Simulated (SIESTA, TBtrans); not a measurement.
# Transport through 1,5-naphthalenedithiolate between adatoms on two Au(111) faces, 3 x 3 cell, part 2 of 2

Which level of theory is enough for the transmission of 1,5-naphthalenedithiolate between adatoms on two Au(111) faces, 3 x 3 cell? The current runs along the third cell vector; the first and last atoms are layers of the leads.

SIESTA 5.4.2 and TBtrans 5.4.2; PBE, numerical atomic orbitals (DZP), PseudoDojo norm-conserving files converted to PSML; other levels are named step by step (the session's first sound run).

So far. Step 2 (The electrode): SIESTA lists orbital radii in bohr. The longest on the lead's atoms, 6.13 bohr, is 3.24 Å, so two such orbitals overlap up to 6.49 Å; the nearest atoms of layers two apart are 9.78 Å apart. The projectors of the pseudopotentials let the Hamiltonian reach a little farther than the overlap. Step 3 (Self-consistent junction, 0 V, case PBE, DZP): This run is periodic; the leads' self-energies come in only at the next step.

## 4. T(E) at 0 V, case PBE, DZP

This step: PBE, numerical atomic orbitals (DZP), PseudoDojo norm-conserving files converted to PSML; Hamiltonian of the periodic cell between leads' self-energies (TBtrans 5.4.2).

With the Hamiltonian fixed, the transmission follows on an energy grid along the real axis; no further self-consistency is needed.

TBT.fdf reads:

```
TS.Voltage 0 eV
TBT.HS DEV.TSHS
%block TBT.k
  4 0 0 0.0
  0 4 0 0.0
  0 0 1 0.0
%endblock TBT.k
%block TBT.Contour.line
  from -1.02 eV to 1.02 eV
  delta 0.04 eV
  method mid-rule
%endblock TBT.Contour.line
TBT.T.Bulk true
TBT.DOS.Gf true
TBT.T.Eig 3
TBT.Elecs.Eta 0.0001 eV
%include DEV.fdf
```

On the command line:

```console
$ OMP_NUM_THREADS=1 mpirun -n 4 tbtrans TBT.fdf > dzp.tbt0.out
```

The program printed:

```text
[set-up: chosen lines alone; mixer, timer, moment and ruler lines and repeats of a warning are left out throughout]
                           *  WELCOME TO TBtrans  *
reinit: Reading from file TBT.fdf
reinit: System Label: DEV
tbt: Number of transport k-points = 10
tbt: Electronic temperature (reference)             =  300.0000 K
tbt: No applied bias
tbt:           >> Electrodes <<
tbt: >> Left
tbt:   Chemical shift                               =    0.000000 eV
tbt:   Electronic temperature                       =  300.000000 K
tbt:   Electrode self-energy imaginary Eta          =  0.1000E-03 eV
tbt: >> Right
tbt:   Chemical shift                               =    0.000000 eV
tbt:   Electronic temperature                       =  300.000000 K
tbt:   Electrode self-energy imaginary Eta          =  0.1000E-03 eV
ts:              >> TBtrans contour <<
 Left principal cell is perfect!
 Right principal cell is perfect!
Region (38): [A]-device
  [ 28 -- 65 ]
  [ 1 -- 27 ]
  [ 28 -- 35 ]
  [ 66 -- 92 ]
  [ 48 -- 65 ]
Region (4): [TRI] device region
tbt: [memory] sum of electrode and sparse: 53.137 MB
tbt: Estimated file size of DEV.TBT.nc: 3.123 MB
[...]
Currents (ensure entire Fermi function window):
Left -> Right, V [V] / I [A]:  0.00000     V /  0.00000     A
Left -> Right, V [V] / P [W]:  0.00000     V /  0.00000     W
```

The job ended after 32 min (4 MPI ranks of Arm Neoverse V1, shared host; peak memory 0.65 GiB).

This step gave:

```
transmission at the Fermi level : 0.2380
open channels of the lead       : 7.685
conductance                     : 0.2602 G₀
thermopower                     : 67.63 μV/K
```

One spin. The transmission by energy, zero at the Fermi level:

energy (eV), transmission and a bar:
```
   -1.000       0.88 ########################
   -0.920       0.98 ###########################
   -0.880       0.99 ###########################
   -0.800       0.99 ###########################
   -0.720       1.00 ###########################
   -0.680       1.00 ############################
   -0.640       0.99 ###########################
   -0.600       0.92 #########################
   -0.520       0.78 #####################
   -0.440       1.09 ##############################
   -0.360       0.75 #####################
   -0.320       0.74 ####################
   -0.240       0.92 #########################
   -0.200       1.00 ############################
   -0.160       0.91 #########################
   -0.120       0.68 ###################
   -0.040       0.36 ##########
    0.000       0.24 ######
    0.040       0.16 ####
    0.120       0.09 ##
    0.160       0.07 ##
    0.240       0.05 #
    0.320       0.09 ##
    0.360       0.11 ###
    0.440       0.03 #
    0.520       0.01 
    0.600       0.01 
    0.640       0.01 
    0.720       0.01 
    0.800       0.01 
    0.880       0.01 
    0.920       0.01 
    1.000       0.01
```

At the mean Fermi level; k in fractions of b1, b2. Transmission by k:

```csv
k1,k2,weight,t
-0.25,5.12e-18,0.125,0.2202
0,0,0.0625,0.5489
0.5,-1.02e-17,0.0625,0.2222
-0.25,0.25,0.125,0.1987
0,0.25,0.125,0.2205
0.25,0.25,0.125,0.2258
0.5,0.25,0.125,0.2161
-0.25,0.5,0.125,0.2166
0,0.5,0.0625,0.2222
0.5,0.5,0.0625,0.2183
```

One spin. Open channels of the lead against energy, zero at the Fermi level:

```csv
energy (eV),open channels of the lead
-1.000,5.69
-0.920,5.69
-0.800,5.69
-0.720,5.69
-0.600,5.81
-0.520,5.81
-0.440,6.56
-0.320,7.68
-0.240,7.68
-0.160,7.68
-0.040,7.68
0.000,7.68
0.040,7.68
0.160,7.68
0.240,7.31
0.320,7.31
0.440,7.31
0.520,7.31
0.600,7.31
0.720,7.31
0.800,7.31
0.920,7.31
1.000,7.31
```

The eigenchannel transmission by energy, zero at the Fermi level:

```csv
energy (eV),channel 1,channel 2,channel 3
-1.000,0.879,6.2e-4,9.4e-5
-0.920,0.976,0.00101,9.6e-5
-0.800,0.987,0.00264,9.7e-5
-0.720,0.990,0.00610,9.8e-5
-0.600,0.883,0.0342,9.6e-5
-0.520,0.611,0.170,9.4e-5
-0.440,0.941,0.148,9.4e-5
-0.320,0.697,0.0397,9.3e-5
-0.240,0.907,0.0167,9.3e-5
-0.160,0.899,0.00691,9.4e-5
-0.040,0.355,0.00249,9.4e-5
0.000,0.236,0.00189,9.4e-5
0.040,0.156,0.00147,9.2e-5
0.160,0.0678,7.9e-4,7.7e-5
0.240,0.0512,5.6e-4,6.1e-5
0.320,0.0874,4.1e-4,5.1e-5
0.440,0.0263,2.7e-4,3.9e-5
0.520,0.0109,2.3e-4,3.6e-5
0.600,0.00857,2.4e-4,2.7e-5
0.720,0.00705,2.7e-4,1.9e-5
0.800,0.00655,2.9e-4,1.6e-5
0.920,0.00628,3.0e-4,1.2e-5
1.000,0.00640,3.0e-4,1.0e-5
```

The conductance is 0.260 G0. At the Fermi level one eigenchannel carries it, with T = 0.24 (means over the transverse mesh). The thermopower is positive, since T(E) falls through the Fermi level. By hand: With G0 = 2e²/h = 77.48 µS, G = 0.260 × 77.48 µS = 20.2 µS, a resistance of 49.6 kΩ a cell. Mott's formula S = −(π²k²T/3e) d ln T/dE has the factor 7.33 µV/K × eV at 300 K; T(−0.05 eV) = 0.3886 and T(+0.05 eV) = 0.1462 give a slope of -9.78 per eV and S ≈ 71.7 µV/K, against 67.6 from the full integral.

## 5. Self-consistent junction, 0 V, case basis SZP

This step: PBE, numerical atomic orbitals (SZP), PseudoDojo norm-conserving files converted to PSML; periodic run of the junction (SIESTA 5.4.2).

Changed here: basis SZP. A smaller basis is cheaper as a rule and a larger one more complete; the conductance shows what that is worth. The electrode was run again at this level first.

DEV.fdf reads:

```
SystemLabel DEV
NumberOfAtoms 92
NumberOfSpecies 4
%block ChemicalSpeciesLabel
  1 79 Au
  2 16 S
  3 1 H
  4 6 C
%endblock ChemicalSpeciesLabel
LatticeConstant 1.0 Ang
%block LatticeVectors
  8.845906 0.000000 0.000000
  4.422953 7.660779 0.000000
  0.000000 0.000000 30.741782
%endblock LatticeVectors
AtomicCoordinatesFormat Ang
%block AtomicCoordinatesAndAtomicSpecies
  0.000000 0.000000 1.203775 1
  1.474318 2.553593 1.203775 1
  2.948635 5.107186 1.203775 1
  2.948635 0.000000 1.203775 1
  4.422953 2.553593 1.203775 1
  5.897271 5.107186 1.203775 1
  5.897271 0.000000 1.203775 1
  7.371588 2.553593 1.203775 1
  8.845906 5.107186 1.203775 1
  1.474318 0.851198 3.611326 1
  2.948635 3.404791 3.611326 1
  4.422953 5.958384 3.611326 1
  4.422953 0.851198 3.611326 1
  5.897271 3.404791 3.611326 1
  7.371588 5.958384 3.611326 1
  7.371588 0.851198 3.611326 1
  8.845906 3.404791 3.611326 1
  10.320223 5.958384 3.611326 1
  2.948635 1.702395 6.018877 1
  4.422953 4.255988 6.018877 1
  5.897271 6.809581 6.018877 1
  5.897271 1.702395 6.018877 1
  7.371588 4.255988 6.018877 1
  8.845906 6.809581 6.018877 1
  8.845906 1.702395 6.018877 1
  10.320223 4.255988 6.018877 1
  11.794541 6.809581 6.018877 1
  4.422953 2.553593 8.185672 1
  4.698878 0.662696 9.553413 2
  6.883928 1.842169 10.814677 3
[... 56 atom lines left out ...]
  5.897271 1.702395 29.538007 1
  7.371588 4.255988 29.538007 1
  8.845906 6.809581 29.538007 1
  8.845906 1.702395 29.538007 1
  10.320223 4.255988 29.538007 1
  11.794541 6.809581 29.538007 1
%endblock AtomicCoordinatesAndAtomicSpecies
XC.Functional GGA
XC.Authors PBE
PAO.BasisSize SZP
PAO.EnergyShift 0.01 Ry
PAO.SplitNorm 0.15
Mesh.Cutoff 300 Ry
ElectronicTemperature 300 K
Spin non-polarized
MaxSCFIterations 200
SCF.MustConverge true
SCF.DM.Tolerance 0.0001
SCF.H.Tolerance 0.001 eV
SCF.Mixer.Method Pulay
SCF.Mixer.Weight 0.05
SCF.Mixer.History 10
WriteMullikenPop 1
%block kgrid.MonkhorstPack
  4 0 0 0.0
  0 4 0 0.0
  0 0 2 0.0
%endblock kgrid.MonkhorstPack
%block TS.Elecs
  Left
  Right
%endblock TS.Elecs
%block TS.Elec.Left
  HS ELEC.TSHS
  chemical-potential Left
  semi-inf-direction -A3
  electrode-position 1
  bulk false
  Eta 0.0001 eV
  Out-of-core true
  tbt.Out-of-core false
%endblock TS.Elec.Left
%block TS.Elec.Right
  HS ELEC.TSHS
  chemical-potential Right
  semi-inf-direction +A3
  electrode-position end -1
  bulk false
  Eta 0.0001 eV
  Out-of-core true
  tbt.Out-of-core false
%endblock TS.Elec.Right
%block TS.ChemPots
  Left
  Right
%endblock TS.ChemPots
%block TS.ChemPot.Left
  mu V/2
  contour.eq
    begin
      C-Left
      T-Left
    end
%endblock TS.ChemPot.Left
%block TS.Contour.C-Left
  part circle
  from -130.0 eV + V/2 to -10 kT + V/2
  points 40
  method g-legendre
%endblock TS.Contour.C-Left
%block TS.Contour.T-Left
  part tail
  from prev to inf
  points 10
  method g-fermi
%endblock TS.Contour.T-Left
%block TS.ChemPot.Right
  mu -V/2
  contour.eq
    begin
      C-Right
      T-Right
    end
%endblock TS.ChemPot.Right
%block TS.Contour.C-Right
  part circle
  from -130.0 eV - V/2 to -10 kT - V/2
  points 40
  method g-legendre
%endblock TS.Contour.C-Right
%block TS.Contour.T-Right
  part tail
  from prev to inf
  points 10
  method g-fermi
%endblock TS.Contour.T-Right
TS.Elecs.Neglect.Principal true
TS.Contours.Eq.Pole 2.5 eV
%block TS.Contours.nEq
  neq
%endblock TS.Contours.nEq
%block TS.Contour.nEq.neq
  part line
  from -|V|/2 - 5 kT to |V|/2 + 5 kT
  delta 0.02 eV
  method mid-rule
%endblock TS.Contour.nEq.neq
SaveElectrostaticPotential true
DM.UseSaveDM true
SolutionMethod diagon
TS.HS.Save true
```

On the command line:

```console
$ OMP_NUM_THREADS=1 mpirun -n 4 siesta DEV.fdf > szp.scf0.out
```

The program printed:

```text
[...]
initatomlists: Number of atoms, orbitals, and projectors:     92  1094  1996
siesta: k-grid: Number of k-points = 23
Attempting to read DM from file... Failed...
InitMesh: MESH = 80 x 80 x 324 = 2073600
[...]
iscf     Eharris(eV)        E_KS(eV)     FreeEng(eV)     dDmax    Ef(eV) dHmax(eV)
[...]
scf:   25  -300597.439544  -300597.439531  -300597.512203  0.000426 -2.807349  0.009173
   scf:   26  -300597.439550  -300597.439546  -300597.512209  0.000404 -2.807366  0.007037
   scf:   27  -300597.439540  -300597.439544  -300597.512213  0.000114 -2.807674  0.004454
   scf:   28  -300597.439539  -300597.439542  -300597.512215  0.000089 -2.807762  0.001000
[...]
SCF Convergence by DM+H criterion
max |DM_out - DM_in|         :     0.0000893486
max |H_out - H_in|      (eV) :     0.0009999020
SCF cycle converged after 28 iterations
siesta:         Total = -300597.439542
siesta:         Fermi =      -2.807762
dhscf: Vacuum level (max, mean) =    2.941587    2.252590 eV
Job completed
```

Wall time 23 min (4 MPI ranks); peak memory 1.5 GiB.

This step gave:

```
free energy  : -300597.5122 eV
Fermi energy : -2.808 eV
orbitals     : 1094
```

The largest force on an atom between the electrode layers is 2.4 eV/Å, so this geometry lies well off its minimum at this level.

## 6. T(E) at 0 V, case basis SZP

This step: PBE, numerical atomic orbitals (SZP), PseudoDojo norm-conserving files converted to PSML; Hamiltonian of the periodic cell between leads' self-energies (TBtrans 5.4.2).

TBT.fdf is that of step 4.

On the command line:

```console
$ OMP_NUM_THREADS=1 mpirun -n 4 tbtrans TBT.fdf > szp.tbt0.out
```

The program printed:

```text
[set-up: chosen lines alone; mixer, timer, moment and ruler lines and repeats of a warning are left out throughout]
                           *  WELCOME TO TBtrans  *
reinit: Reading from file TBT.fdf
reinit: System Label: DEV
tbt: Number of transport k-points = 10
tbt: Electronic temperature (reference)             =  300.0000 K
tbt: No applied bias
tbt:           >> Electrodes <<
tbt: >> Left
tbt:   Chemical shift                               =    0.000000 eV
tbt:   Electronic temperature                       =  300.000000 K
[...]
tbt:   Electronic temperature                       =  300.000000 K
tbt:   Electrode self-energy imaginary Eta          =  0.1000E-03 eV
ts:              >> TBtrans contour <<
 Left principal cell is perfect!
 Right principal cell is perfect!
Region (38): [A]-device
  [ 28 -- 65 ]
  [ 1 -- 27 ]
  [ 28 -- 35 ]
  [ 66 -- 92 ]
  [ 48 -- 65 ]
Region (4): [TRI] device region
tbt: [memory] sum of electrode and sparse: 28.681 MB
tbt: Estimated file size of DEV.TBT.nc: 2.152 MB
[...]
Currents (ensure entire Fermi function window):
Left -> Right, V [V] / I [A]:  0.00000     V /  0.00000     A
Left -> Right, V [V] / P [W]:  0.00000     V /  0.00000     W
```

Elapsed: 11 min, on 4 MPI ranks; peak memory 0.4 GiB.

This step gave:

```yaml
transmission_at_the_fermi_level: 0.08260
conductance: 0.09701 G₀
thermopower: 73.28 μV/K
```

One spin. The transmission by energy, zero at the Fermi level:

energy (eV), transmission and a bar:
```
   -1.000       0.58 #################
   -0.960       0.68 ####################
   -0.880       0.86 #########################
   -0.840       0.91 ##########################
   -0.800       0.93 ###########################
   -0.760       0.94 ###########################
   -0.720       0.93 ###########################
   -0.680       0.88 ##########################
   -0.640       0.79 #######################
   -0.560       0.54 ################
   -0.520       0.50 ##############
   -0.440       1.03 ##############################
   -0.400       0.98 ############################
   -0.360       0.89 ##########################
   -0.280       1.00 #############################
   -0.240       0.90 ##########################
   -0.200       0.65 ###################
   -0.120       0.29 ########
   -0.080       0.20 ######
   -0.040       0.13 ###
    0.000       0.08 ##
    0.040       0.06 ##
    0.080       0.05 #
    0.120       0.04 #
    0.200       0.03 #
    0.240       0.04 #
    0.280       0.05 #
    0.360       0.05 #
    0.400       0.03 #
    0.440       0.01 
    0.520       0.01 
    0.560       0.01 
    0.640       0.01 
    0.680       0.01 
    0.720       0.01 
    0.800       0.01 
    0.840       0.01 
    0.880       0.01 
    0.960       0.01 
    1.000       0.01
```

The conductance is 0.0970 G0, 0.37 times that of the case PBE, DZP. That is a thermal mean; T at the Fermi level itself gives 0.0826 G0. The largest eigenchannels at the Fermi level pass 0.081 and 0.0017 (means over the transverse mesh). The thermopower is positive, since T(E) falls through the Fermi level.

## 7. Levels compared

This step: transmission of one junction over levels of basis, functional and code, with cost (SIESTA post-processed).

The levels are set side by side. They share one geometry, unless a row names other leads, so they differ by the settings that each row names.

Times from shared hosts. Ladder, by row:

```csv
level,program,"T at E_F, sum over listed spins",conductance (G0),r.m.s. of T(E) from the first row,"core-minutes, all zero-bias steps"
"PBE, DZP",TBtrans,0.238,0.2602,0,356.3
basis SZP,TBtrans,0.0826,0.09701,0.1664,142.8
```

1e-10 stands for smaller values and for energies where a level's lead has no channel. Table of transmission by energy, zero at the Fermi level:

```csv
energy (eV),"PBE, DZP",basis SZP
-1.000,0.880,0.577
-0.920,0.977,0.777
-0.880,0.992,0.855
-0.800,0.989,0.934
-0.720,0.996,0.926
-0.680,1.00,0.882
-0.640,0.986,0.790
-0.600,0.917,0.665
-0.520,0.781,0.498
-0.440,1.09,1.03
-0.360,0.747,0.894
-0.320,0.737,0.938
-0.240,0.924,0.896
-0.200,0.999,0.647
-0.160,0.906,0.425
-0.120,0.685,0.287
-0.040,0.357,0.126
0.000,0.238,0.0826
0.040,0.157,0.0606
0.120,0.0865,0.0385
0.160,0.0687,0.0322
0.240,0.0518,0.0405
0.320,0.0879,0.0632
0.360,0.114,0.0530
0.440,0.0266,0.0135
0.520,0.0112,0.00802
0.600,0.00884,0.00697
0.640,0.00820,0.00674
0.720,0.00734,0.00657
0.800,0.00685,0.00668
0.880,0.00662,0.00706
0.920,0.00659,0.00737
1.000,0.00671,0.00829
```

## 8. Summary of results

* conductance, PBE, DZP: 0.260 G₀
* conductance, basis SZP: 0.0970 G₀

The conductance is 0.260 G0 by PBE, DZP and spans 0.0970 (basis SZP) to 0.260 G0 (PBE, DZP) over the 2 levels of the ladder counted here; side tests aren't counted. So the choice decides the result. Among rungs that give a conductance the cost spans 143 to 356 core-minutes on shared hosts, where costs within about 30 % count as alike and the number of cycles enters too; no other level comes within 10 % of the conductance by PBE, DZP. The geometry stands as built, unrelaxed; at zero bias the first case bears forces up to 2.0 eV/Å on atoms away from the electrode layers. Semilocal functionals misplace molecular levels, as a rule towards the Fermi level. The lower face lies in the electrode layer itself, so the junction's own Hamiltonian is kept there and the leads enter by their self-energies alone. The transverse mesh and the energy step were not refined, so the conductance is not shown to be converged. Spin-orbit coupling is left out. Of the session's 7 records, 1 is not shown: repeated electrode runs and relaxations, cycles of the same form as earlier ones, some side tests of settings, or summaries that rest on unsound runs.

[Logs are printed without paths, hosts, clocks, repeated set-up lines and the standing remarks that a program may print on its own settings, such as how far it seeks lower states.]

[Hosts, paths, dates, database ids (printed as entryN), source tags and the programs' standing remarks are cut or masked in the printed files.]

[The hand estimate by Mott's formula is printed only where it lies within 25 % of the full integral.]
